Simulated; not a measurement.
# 1T-VSe2 monolayer in a perpendicular field, part 2 of 2

Aim: how the 1T-VSe2 monolayer screens a field along its normal, and what the field does to its bands. A positive field points along +c.

Plane-wave DFT, PBE-D3(BJ), built-in PAW.

So far. Step 2 (Relaxing the slab): The lattice constant a goes from 3.330 to 3.285 Å.

**3. Atoms held, field 0**

A sawtooth potential applies the field, turning back in the middle of the vacuum. With the dipole correction the typed value is the field outside the slab. The induced dipole is small, so the SCF threshold is tight.

The cell differs from the one that the last finished run ended in (c 37.992 → 21.178 Å).

File input.yaml:

```yaml
crystal:
  lattice:
    - [3.285412825, 0.0, 0.0]
    - [-1.6427064125, 2.8452509684, 0.0]
    - [0.0, 0.0, 21.177871804]
  atoms:
    - { symbol: Se, position: [0.6666666667, 0.3333333333, 0.4249718802], spin: -0.03 }
    - { symbol: V, position: [0.0, 0.0, 0.5], spin: 0.41 }
    - { symbol: Se, position: [0.3333333333, 0.6666666667, 0.5750281198], spin: -0.03 }
magnetization:
  spin_polarized: true
kpoints:
  mp_grid: { grid: [18, 18, 1] }
  band_path:
    path: [[0, 0, 0], [0.5, 0, 0], [0.33333333, 0.33333333, 0], [0, 0, 0]]
    npoints: 16
hamiltonian:
  xc: pbe
  dispersion: d3bj
scf:
  occupations: { method: fermi_dirac, width: 0.02585 }
  convergence: { dr2_threshold: 1.0e-10 }
efield:
  axis: 3
  dipole_correction: true
  ramp_position: 0.97
  ramp_width: 0.06
  amplitude: 0
output:
  dos: { projected: true, e_range: [-6, 5] }
  write_potential: true
  write_density: true
  volumetric_format: npy
  elf: true
```

The run is started by

```bash
$ dft run input.yaml --threads 2 --pin off --max-ram 3072MiB --backend cpu --events-out ev --progress --plain --runs-dir out
```

Numbers of over 12 decimals in the logs are rounded to 6 here.

Log:

```text
[...]
Crystal: 3 atoms, lattice volume = 197.967 Å³
Basis set: ecut = 420 eV, 3971 PW (Γ)
Bands: 28, of which v1, the nominal top of the filled ones, is band 23 counted from 1 (22 counted from 0)
Symmetry: 6 space group operations
k-points: 37 of 324 (time reversal used)
[...]
Starting moments: Σ|m| = 0.47 μB on 3 of 3 sites
[...]
SCF iter   1: F=—  HF=-13852.766815 eV  |F-HF|=—  |Δ(HF+E_count)|=         —  Δρ=1.05e-2 (↑1.05e-2 ↓9.60e-3)  dr2=1.60e0  dr2_m=4.99e-3  M=0.341 μB ∫|m|=0.401 μB  β_m=1.00  ethr=3.10e-3  p=0.000 e·Å  D=6.25e-14 V/Å  ΔV_dip=-0.00 eV  dr2_dipole=6.39e-10  V_vac-E_F(+/−)=5.60/5.60 eV  ⟨swp⟩=10.4  Hψ=10795  notcnv=0
[...]
efield: sawtooth ramp at fractional position 0.9700 (set: `efield.ramp_position`, or a place that a band, a saddle search or an elastic batch's reference lends), width 0.0600; the density the first Hamiltonian is built on has a dipole p = 0.000 e·Å; the dipole correction subtracts the counter field D = 6.25e-14 V/Å, which shifts the + side's vacuum level by -0.00 eV against the − side's; the planar-averaged density in the ramp window peaks in size at 2.7e-6 e/Å³
[...]
SCF iter   2: F=—  HF=-13852.961065 eV  |F-HF|=—  |Δ(HF+E_count)|=   1.94e-1  Δρ=5.97e-3 (↑5.40e-3 ↓5.97e-3)  dr2=3.17e-1  dr2_m=9.02e-4  M=0.369 μB ∫|m|=0.446 μB  β_m=0.41  ethr=3.10e-3  p=0.000 e·Å  D=3.01e-5 V/Å  ΔV_dip=-0.00 eV  dr2_dipole=2.55e-8  V_vac-E_F(+/−)=5.00/5.00 eV  ⟨swp⟩=2.0  Hψ=3297  notcnv=0  defer=74
density mixer auto → msr1: a metal under ldos (density of states about μ 1.07 of a free-electron gas's, 14 screened modes)
SCF iter   3: F=—  HF=-13853.501875 eV  |F-HF|=—  |Δ(HF+E_count)|=   5.41e-1  Δρ=3.49e-3 (↑2.33e-3 ↓3.49e-3)  dr2=3.27e-2  dr2_m=6.10e-3  M=0.419 μB ∫|m|=0.523 μB  β_m=0.61  ethr=7.06e-4  p=0.000 e·Å  D=2.32e-5 V/Å  ΔV_dip=-0.00 eV  dr2_dipole=1.46e-8  V_vac-E_F(+/−)=4.70/4.70 eV  ⟨swp⟩=2.1  Hψ=2895  notcnv=0  defer=74
[...]
SCF iter  13: F=-13853.628227 eV  HF=-13853.628227 eV  |F-HF|=5.46e-12  |Δ(HF+E_count)|=    0.00e0  Δρ=2.63e-8 (↑2.63e-8 ↓2.45e-8)  dr2=5.27e-12  dr2_m=1.30e-13  M=0.517 μB ∫|m|=0.691 μB  ethr=1.00e-12  p=0.000 e·Å  D=6.83e-9 V/Å  ΔV_dip=-0.00 eV  dr2_dipole=3.41e-15  V_vac-E_F(+/−)=4.93/4.93 eV  ⟨swp⟩=10.2  Hψ=6901  notcnv=0
SCF 1 converged in 13 iterations: F = -13853.628227 eV  dr2 = 5.27e-12
[...]
NSCF: frozen V_eff on 49 k-points
efield: sawtooth ramp at fractional position 0.9700 (kept from the solve that this one continues, or follows in the run), width 0.0600; the density the first Hamiltonian is built on has a dipole p = 0.000 e·Å; the dipole correction subtracts the counter field D = 6.83e-9 V/Å, which shifts the + side's vacuum level by -0.00 eV against the − side's; the planar-averaged density in the ramp window peaks in size at 2.0e-6 e/Å³
SCF converged after 13 iterations
Magnetization: 0.5175 μB (22.7587 up, 22.2413 down)
Absolute magnetization: 0.6882 μB (∫|ρ↑−ρ↓|, with the PAW one-centre terms)
[...]
Per-site moments (μB) at R_I (Å): [(-0.027858, 1.020693), (0.495165, 1.020693), (-0.027858, 1.020693)]
Free energy (F): -13853.628227 eV
[...]
Internal energy: -13853.624634 eV  (E = F + TS)
E sigma→0 (E₀):  -13853.626431 eV
Entropy (-TS):   -0.003593 eV (-1.198 meV/atom)
Fermi energy:    -0.161025 eV
Dipole field:    D = -0.000000 V/Å  (p = -0.000000 e·Å, saw-weighted, corrected)
Work function:   Φ+ = 4.9293 eV   Φ− = 4.9293 eV
Levels:          The Fermi level and band energies are counted from a zero that moves with the ramp; work functions are not
[...]
--- Band table (eV; the first three rows and the last of 74) ---
  k-point 0 ↑: bands = [... 19 lower, -2.4013, -0.4755, -0.4755, -0.4708, 0.8917, 0.8917, 3.2274, 3.2274, ... 1 higher]
  k-point 1 ↑: bands = [... 19 lower, -2.0939, -0.6294, -0.5600, -0.4788, 0.7820, 0.9355, 2.9769, 3.1777, ... 1 higher]
  k-point 2 ↑: bands = [... 19 lower, -1.8686, -1.1318, -0.7583, -0.5048, 0.6310, 1.0126, 2.4550, 3.0590, ... 1 higher]
  k-point 36 ↓: bands = [... 19 lower, -3.6183, -2.9012, -2.9012, 0.9470, 0.9470, 1.0567, 2.4581, 2.4581, ... 1 higher]
```

Elapsed: 19 s, on 2 threads of Intel Xeon 6975P-C (Granite Rapids), shared host; peak memory 0.78 GiB; 37 s of CPU time.

Reading the cycles: dr2 is the Hartree energy of the density residual (eV), the measure of convergence; HF is the Harris–Foulkes estimate of the energy, which meets the free energy F at convergence.

Numbers from this step:

| Item | Value |
| --- | --- |
| energy at zero smearing | -13853.6264 eV |
| total moment | 0.5175 μB |
| site moments | -0.02786, 0.4952, -0.02786 μB |
| work function, upper face | 4.929 eV |
| dipole along the normal | -7.89e-8 e·Å |

Running mean over a fixed 2.5 Å (it still follows the layers) of the planar mean; the ramp of the sawtooth is left out. Table of electron's electrostatic potential energy less the Fermi level by z:

```tsv
z (Å)	electron's electrostatic potential energy less the Fermi level (eV)
2.94	4.93
3.38	4.93
3.82	4.93
4.12	4.93
4.56	4.93
5.00	4.93
5.44	4.92
5.88	4.90
6.18	4.86
6.62	4.69
7.06	3.99
7.50	2.50
7.94	0.761
8.38	-1.04
8.68	-2.25
9.12	-4.28
9.56	-6.04
10.00	-6.75
10.44	-6.86
10.74	-6.86
11.18	-6.75
11.62	-6.04
12.06	-4.28
12.50	-2.25
12.79	-1.04
13.24	0.761
13.68	2.50
14.12	3.99
14.56	4.69
15.00	4.86
15.30	4.90
15.74	4.92
16.18	4.93
16.62	4.93
17.06	4.93
17.35	4.93
17.80	4.93
18.24	4.93
```

The density of states has structure finer than the step of the table below, so its rows give means over 0.2 eV, whole bins alone (the curve runs from -6 to 1.99 eV). Peaks (eV: height): total -4.76: 5.48, -3.35: 6.76, -2.36: 6.62, 0.67: 7.68, 0.75: 7.03, 1.00: 14.4, 1.14: 6.76; up -4.76: 3.75, -3.35: 4.83, -2.36: 4.59, -0.32: 4.81, 0.67: 7.20, 0.75: 6.66, 1.00: 12.4; down -4.70: 3.25, -2.31: 3.34, 0.20: 3.66, 1.14: 4.87, 1.20: 4.85, 1.39: 2.89, 1.55: 4.86.

The density of states by energy, zero at the Fermi level; means over each step; values in states/eV a cell:

```tsv
energy (eV)	total	up	down
-5.8	0.768	0.387	0.381
-5.6	0.815	0.407	0.408
-5.4	1.11	0.612	0.496
-5.2	1.56	0.803	0.757
-5.0	2.35	1.11	1.24
-4.8	3.99	2.20	1.79
-4.6	2.90	1.33	1.57
-4.4	2.22	1.04	1.17
-4.2	1.51	0.715	0.798
-4.0	0.885	0.422	0.463
-3.8	1.71	1.09	0.616
-3.6	2.50	1.22	1.28
-3.4	3.82	2.21	1.61
-3.2	2.28	0.774	1.50
-3.0	2.29	1.31	0.983
-2.8	3.35	1.73	1.62
-2.6	3.62	1.87	1.75
-2.4	4.42	2.32	2.10
-2.2	4.16	2.09	2.07
-2.0	2.80	1.22	1.58
-1.8	2.52	1.28	1.23
-1.6	2.15	0.956	1.19
-1.4	1.36	0.730	0.632
-1.2	1.42	0.777	0.646
-1.0	1.39	0.665	0.727
-0.8	1.10	0.688	0.416
-0.6	1.21	0.873	0.341
-0.4	2.42	1.86	0.559
-0.2	1.66	0.930	0.730
0.0	1.56	0.627	0.938
0.2	2.19	0.507	1.68
0.4	0.976	0.322	0.654
0.6	3.51	3.01	0.499
0.8	3.14	2.75	0.395
1.0	6.45	4.27	2.18
1.2	3.71	0.557	3.15
1.4	1.92	0	1.92
1.6	2.24	0	2.24
1.8	0.418	0.418	0
```

Projected DOS per atom over height of the atomic layer and energy from the Fermi level. Layers: Se V Se from below.

Ten even steps from '0' (0.09 states/eV) to '9' (3.82 states/eV), each cell a mean:
```
000
050
191
060
020
030
030
010
010
101
212
333
323
222
212
212
000
101
313
101
000
000
```
Columns: height of the atomic layer (Å) from 9 to 12.2; rows upwards: energy from the Fermi level (eV) from -5.96 to 1.96.

Projected DOS per atom, spin up over height of the atomic layer and energy from the Fermi level. Layers: Se V Se from below.

Values in states/eV, 22 rows by 3 columns, each cell a mean:
```
0.08 0.29 0.08
0.00 0.00 0.00
0.36 1.72 0.36
0.37 2.15 0.37
0.06 0.35 0.06
0.08 0.47 0.08
0.15 1.10 0.15
0.14 0.45 0.14
0.19 0.34 0.19
0.27 0.23 0.27
0.45 0.30 0.45
0.65 0.67 0.65
0.63 0.62 0.63
0.49 0.51 0.49
0.46 0.42 0.46
0.46 0.37 0.46
0.19 0.15 0.19
0.38 0.22 0.38
0.73 0.30 0.73
0.39 0.19 0.39
0.20 0.13 0.20
0.14 0.10 0.14
```
Columns: height of the atomic layer (Å) from 9 to 12.2; rows upwards: energy from the Fermi level (eV) from -5.96 to 1.96.

Projected DOS per atom, spin down over height of the atomic layer and energy from the Fermi level. Layers: Se V Se from below.

Ten even steps from '0' (0.01 states/eV) to '9' (2.10 states/eV), each cell a mean:
```
000
191
191
010
030
030
010
000
101
101
212
333
222
212
212
111
000
101
313
101
000
000
```
Columns: height of the atomic layer (Å) from 9 to 12.2; rows upwards: energy from the Fermi level (eV) from -5.96 to 1.96.

Deep bands are left out, so band numbers here count from the lowest band kept and differ from the log's. The electronic bands at the labelled points (eV, zero at the Fermi level; # counts the bands kept):

```tsv
point	up #5	up #6	up #7	up #8	down #5	down #6	down #7	down #8
Γ	-0.31	-0.31	-0.31	1.05	0.21	0.21	0.22	1.01
halfway	-1.66	-1.01	-0.64	0.77	-1.64	-0.79	-0.15	1.23
M	-2.39	-1.03	-0.87	0.63	-2.36	-0.89	-0.59	1.18
halfway	-2.69	-2.47	-0.01	0.73	-2.61	-2.43	0.39	1.25
K	-2.82	-2.82	0.61	0.63	-2.74	-2.74	1.11	1.11
halfway	-2.29	-1.46	-0.19	0.61	-2.18	-1.40	0.34	0.92
Γ	-0.31	-0.31	-0.31	1.05	0.21	0.21	0.22	1.01
```

Site moment by atom:

```tsv
atom	site moment (μB)
Se1	-0.028
V2	0.495
Se3	-0.028
```

Spin density in the ca plane at fractional y = 0.000, with atoms of V within 0.2 Å of it.

Values in e/Å³, 5 rows by 16 columns, each cell a mean:
```
 0.00  0.00  0.00  0.00  0.00  0.00  0.00  0.01  0.16  0.15  0.01  0.00  0.00  0.00  0.00  0.00
 0.00  0.00  0.00  0.00  0.00  0.00  0.00  0.00  0.02  0.01  0.00  0.00  0.00  0.00  0.00  0.00
 0.00  0.00  0.00  0.00  0.00  0.00  0.00 -0.01  0.00  0.00 -0.01  0.00  0.00  0.00  0.00  0.00
 0.00  0.00  0.00  0.00  0.00  0.00  0.00  0.00  0.03  0.03  0.00  0.00  0.00  0.00  0.00  0.00
 0.00  0.00  0.00  0.00  0.00  0.00  0.00  0.01  0.24  0.23  0.01  0.00  0.00  0.00  0.00  0.00
```
Columns run along c (16.0 Å, from fractional 0.08 to 0.84 of the cell), rows up along a (3.3 Å). Atoms in or near the plane, at fractional coordinates: V at (0.50, 0.00).

Valence density in the ca plane at fractional y = 0.000, with atoms of V within 0.2 Å of it. It is the smooth field of the valence electrons, not physical close to the nuclei.

Ten steps, logarithmic in the rise over the least value, from '0' (0 e/Å³) to '9' (15 e/Å³), each cell a mean:
```
00000000000000000001124798521100000000000000
00000000000000000011223565322110000000000000
00000000000000000012222222222221000000000000
00000000000000000122332211223321000000000000
00000000000000000123332211223321000000000000
00000000000000000112322222223221000000000000
00000000000000000011222344222210000000000000
00000000000000000001123687421110000000000000
00000000000000000001124899621100000000000000
```
Columns run along c (16.0 Å, from fractional 0.08 to 0.84 of the cell), rows up along a (3.3 Å). Atoms in or near the plane, at fractional coordinates: V at (0.50, 0.00).

Electrostatic potential energy in the ca plane at fractional y = 0.000, with atoms of V within 0.2 Å of it. With pseudopotentials it is smooth inside the atoms' cores, unlike the true potential.

Ten even steps from '0' (-26 eV) to '9' (5 eV), each cell a mean:
```
99999999999999999999872000058999999999999999
99999999999999999998875100378899999999999999
99999999999999999987777655777789999999999999
99999999999999999986567888875578999999999999
99999999999999999975467888875478999999999999
99999999999999999987677777776679999999999999
99999999999999999998876312578889999999999999
99999999999999999999873000168999999999999999
99999999999999999999971000058999999999999999
```
Columns run along c (16.0 Å, from fractional 0.08 to 0.84 of the cell; values clipped at the 3rd and 97th percentile), rows up along a (3.3 Å). Atoms in or near the plane, at fractional coordinates: V at (0.50, 0.00).

The work function of the upper face is 4.93 eV.

**4. Atoms held, field 0.1 V/Å**

input.yaml, as its differences from that of step 3:

```diff
@@ -27,5 +27,4 @@
   ramp_width: 0.06
-  amplitude: 0
+  amplitude: 0.1
 output:
-  dos: { projected: true, e_range: [-6, 5] }
   write_potential: true
@@ -33,2 +32 @@
   volumetric_format: npy
-  elf: true
```

Log:

```text
[...]
Crystal: 3 atoms, lattice volume = 197.967 Å³
Basis set: ecut = 420 eV, 3971 PW (Γ)
Bands: 28, of which v1, the nominal top of the filled ones, is band 23 counted from 1 (22 counted from 0)
Symmetry: 6 space group operations
k-points: 37 of 324 (time reversal used)
[...]
Starting moments: Σ|m| = 0.47 μB on 3 of 3 sites
[...]
k-point 1 ↑: bands = [... 19 lower, -2.0945, -0.6299, -0.5605, -0.4792, 0.7815, 0.9351, 2.9763, 3.1772, ... 1 higher]
  k-point 2 ↑: bands = [... 19 lower, -1.8691, -1.1322, -0.7588, -0.5053, 0.6304, 1.0121, 2.4544, 3.0585, ... 1 higher]
  k-point 36 ↓: bands = [... 19 lower, -3.6187, -2.9116, -2.8918, 0.9459, 0.9471, 1.0562, 2.4569, 2.4584, ... 1 higher]
[key lines of the parts left out:]
SCF converged after 12 iterations
Magnetization: 0.5175 μB (22.7587 up, 22.2413 down)
Free energy (F): -13853.629641 eV
Fermi energy:    -0.161488 eV
Dipole field:    D = 0.025842 V/Å  (p = 0.028272 e·Å, saw-weighted, corrected)
```

Wall time 18 s (2 threads); peak memory 0.79 GiB.

The dipole is 0.0283 e·Å.

**5. Atoms held, field -0.1 V/Å**

input.yaml, as its differences from that of step 4:

```diff
@@ -27,3 +27,3 @@
   ramp_width: 0.06
-  amplitude: 0.1
+  amplitude: -0.1
 output:
```

Log:

```text
[...]
Crystal: 3 atoms, lattice volume = 197.967 Å³
Basis set: ecut = 420 eV, 3971 PW (Γ)
Bands: 28, of which v1, the nominal top of the filled ones, is band 23 counted from 1 (22 counted from 0)
Symmetry: 6 space group operations
k-points: 37 of 324 (time reversal used)
[...]
Starting moments: Σ|m| = 0.47 μB on 3 of 3 sites
[...]
k-point 1 ↑: bands = [... 19 lower, -2.0945, -0.6299, -0.5605, -0.4792, 0.7815, 0.9351, 2.9763, 3.1772, ... 1 higher]
  k-point 2 ↑: bands = [... 19 lower, -1.8691, -1.1322, -0.7588, -0.5053, 0.6304, 1.0121, 2.4544, 3.0585, ... 1 higher]
  k-point 36 ↓: bands = [... 19 lower, -3.6187, -2.9116, -2.8918, 0.9459, 0.9471, 1.0562, 2.4569, 2.4584, ... 1 higher]
[key lines of the parts left out:]
SCF converged after 12 iterations
Magnetization: 0.5175 μB (22.7587 up, 22.2413 down)
Free energy (F): -13853.629641 eV
Fermi energy:    -0.161488 eV
Dipole field:    D = -0.025842 V/Å  (p = -0.028272 e·Å, saw-weighted, corrected)
```

Elapsed: 17 s, on 2 threads; peak memory 0.8 GiB.

The dipole is -0.0283 e·Å.

**6. Response, atoms held**

This step: plane-wave DFT, PBE-D3(BJ), built-in PAW; response to a field along the normal, atoms held.

The dipoles give the slope, and the difference of two potentials shows where the field is screened.

This step gave:

```yaml
equivalent_conductor_thickness_p_eps_0ae: 5.473 Å
distance_between_the_outer_atoms: 3.178 Å
```

The dipole of the cell by applied field:

```tsv
applied field (V/Å)	dipole of the cell (e·Å)
-0.1000	-0.0283
0.0000	-7.9e-8
0.1000	0.0283
```

The total moment stays at 0.517 μB for applied field from -0.1 to 0.1 V/Å.

Local field over the applied field, running mean. From the potentials at -0.1 and 0.1 V/Å; running mean over 2.5 Å. Table of local field over applied field by z:

```tsv
z (Å)	local field over applied field
4.12	0.999
4.41	0.999
4.85	0.996
5.15	0.993
5.59	0.983
5.88	0.969
6.18	0.945
6.62	0.879
6.91	0.809
7.21	0.719
7.65	0.567
7.94	0.463
8.38	0.307
8.68	0.213
8.97	0.138
9.41	0.0711
9.71	0.0514
10.00	0.0392
10.44	0.0260
10.74	0.0260
11.18	0.0392
11.47	0.0514
11.77	0.0710
12.21	0.138
12.50	0.213
12.79	0.307
13.24	0.463
13.53	0.567
13.97	0.719
14.27	0.809
14.56	0.879
15.00	0.945
15.30	0.969
15.59	0.983
16.03	0.993
16.32	0.996
16.77	0.999
17.06	0.999
```

Electrons, planar mean, per unit field. The induced electron density by z:

```tsv
z (Å)	induced electron density (e/Å³ per V/Å)
4.5	6.9e-6
5.0	2.1e-5
5.5	6.5e-5
6.0	1.8e-4
6.5	5.0e-4
7.0	0.00126
7.5	0.00270
8.0	0.00362
8.5	0.00160
9.0	6.7e-4
9.5	6.0e-4
10.0	-8.4e-4
10.5	-1.8e-4
11.0	8.2e-4
11.5	-1.3e-4
12.0	-6.9e-4
12.5	-9.6e-4
13.0	-0.00318
13.5	-0.00324
14.0	-0.00170
14.5	-7.0e-4
15.0	-2.6e-4
15.5	-9.4e-5
16.0	-3.2e-5
16.5	-1.0e-5
17.0	-3.3e-6
```

By hand: between -0.1 and 0.1 V/Å the dipole changes by 0.05654 e·Å, a slope of 0.2827 e·Å²/V. A perfect conductor of thickness t has p = ε₀AEt, so t = 180.95 × 0.2827 / 9.348 = 5.47 Å (e/ε₀ = 180.95 V·Å, A in Å²).

The induced dipole is that of a conductor 5.47 Å thick.

**7. Summary of results**

```yaml
gap_without_field: none
work_function_upper_face: 4.93 eV
equivalent_conductor_thickness_atoms_held: 5.47 Å
```

What this shows: The induced dipole equals that of a perfect conductor 5.47 Å thick, while the outer atoms lie 3.18 Å apart. There is no gap over 0.03 eV, with or without the field. For an open d or f shell that can be the fault of a semilocal functional without a Hubbard term. The magnetic order is the one reached from the typed start; other orders were not compared. Spin-orbit coupling is left out.

[Logs are printed without paths, hosts, clocks, repeated set-up lines and the standing remarks that a program may print on its own settings, such as how far it seeks lower states.]

[Hosts, paths, dates, database ids (printed as entryN), source tags and the programs' standing remarks are cut or masked in the printed files.]

[Maps of the electrostatic potential energy from the program leave out the sawtooth potential of an applied field or a dipole correction, so their vacuum need not be flat; planar profiles and work functions include it.]
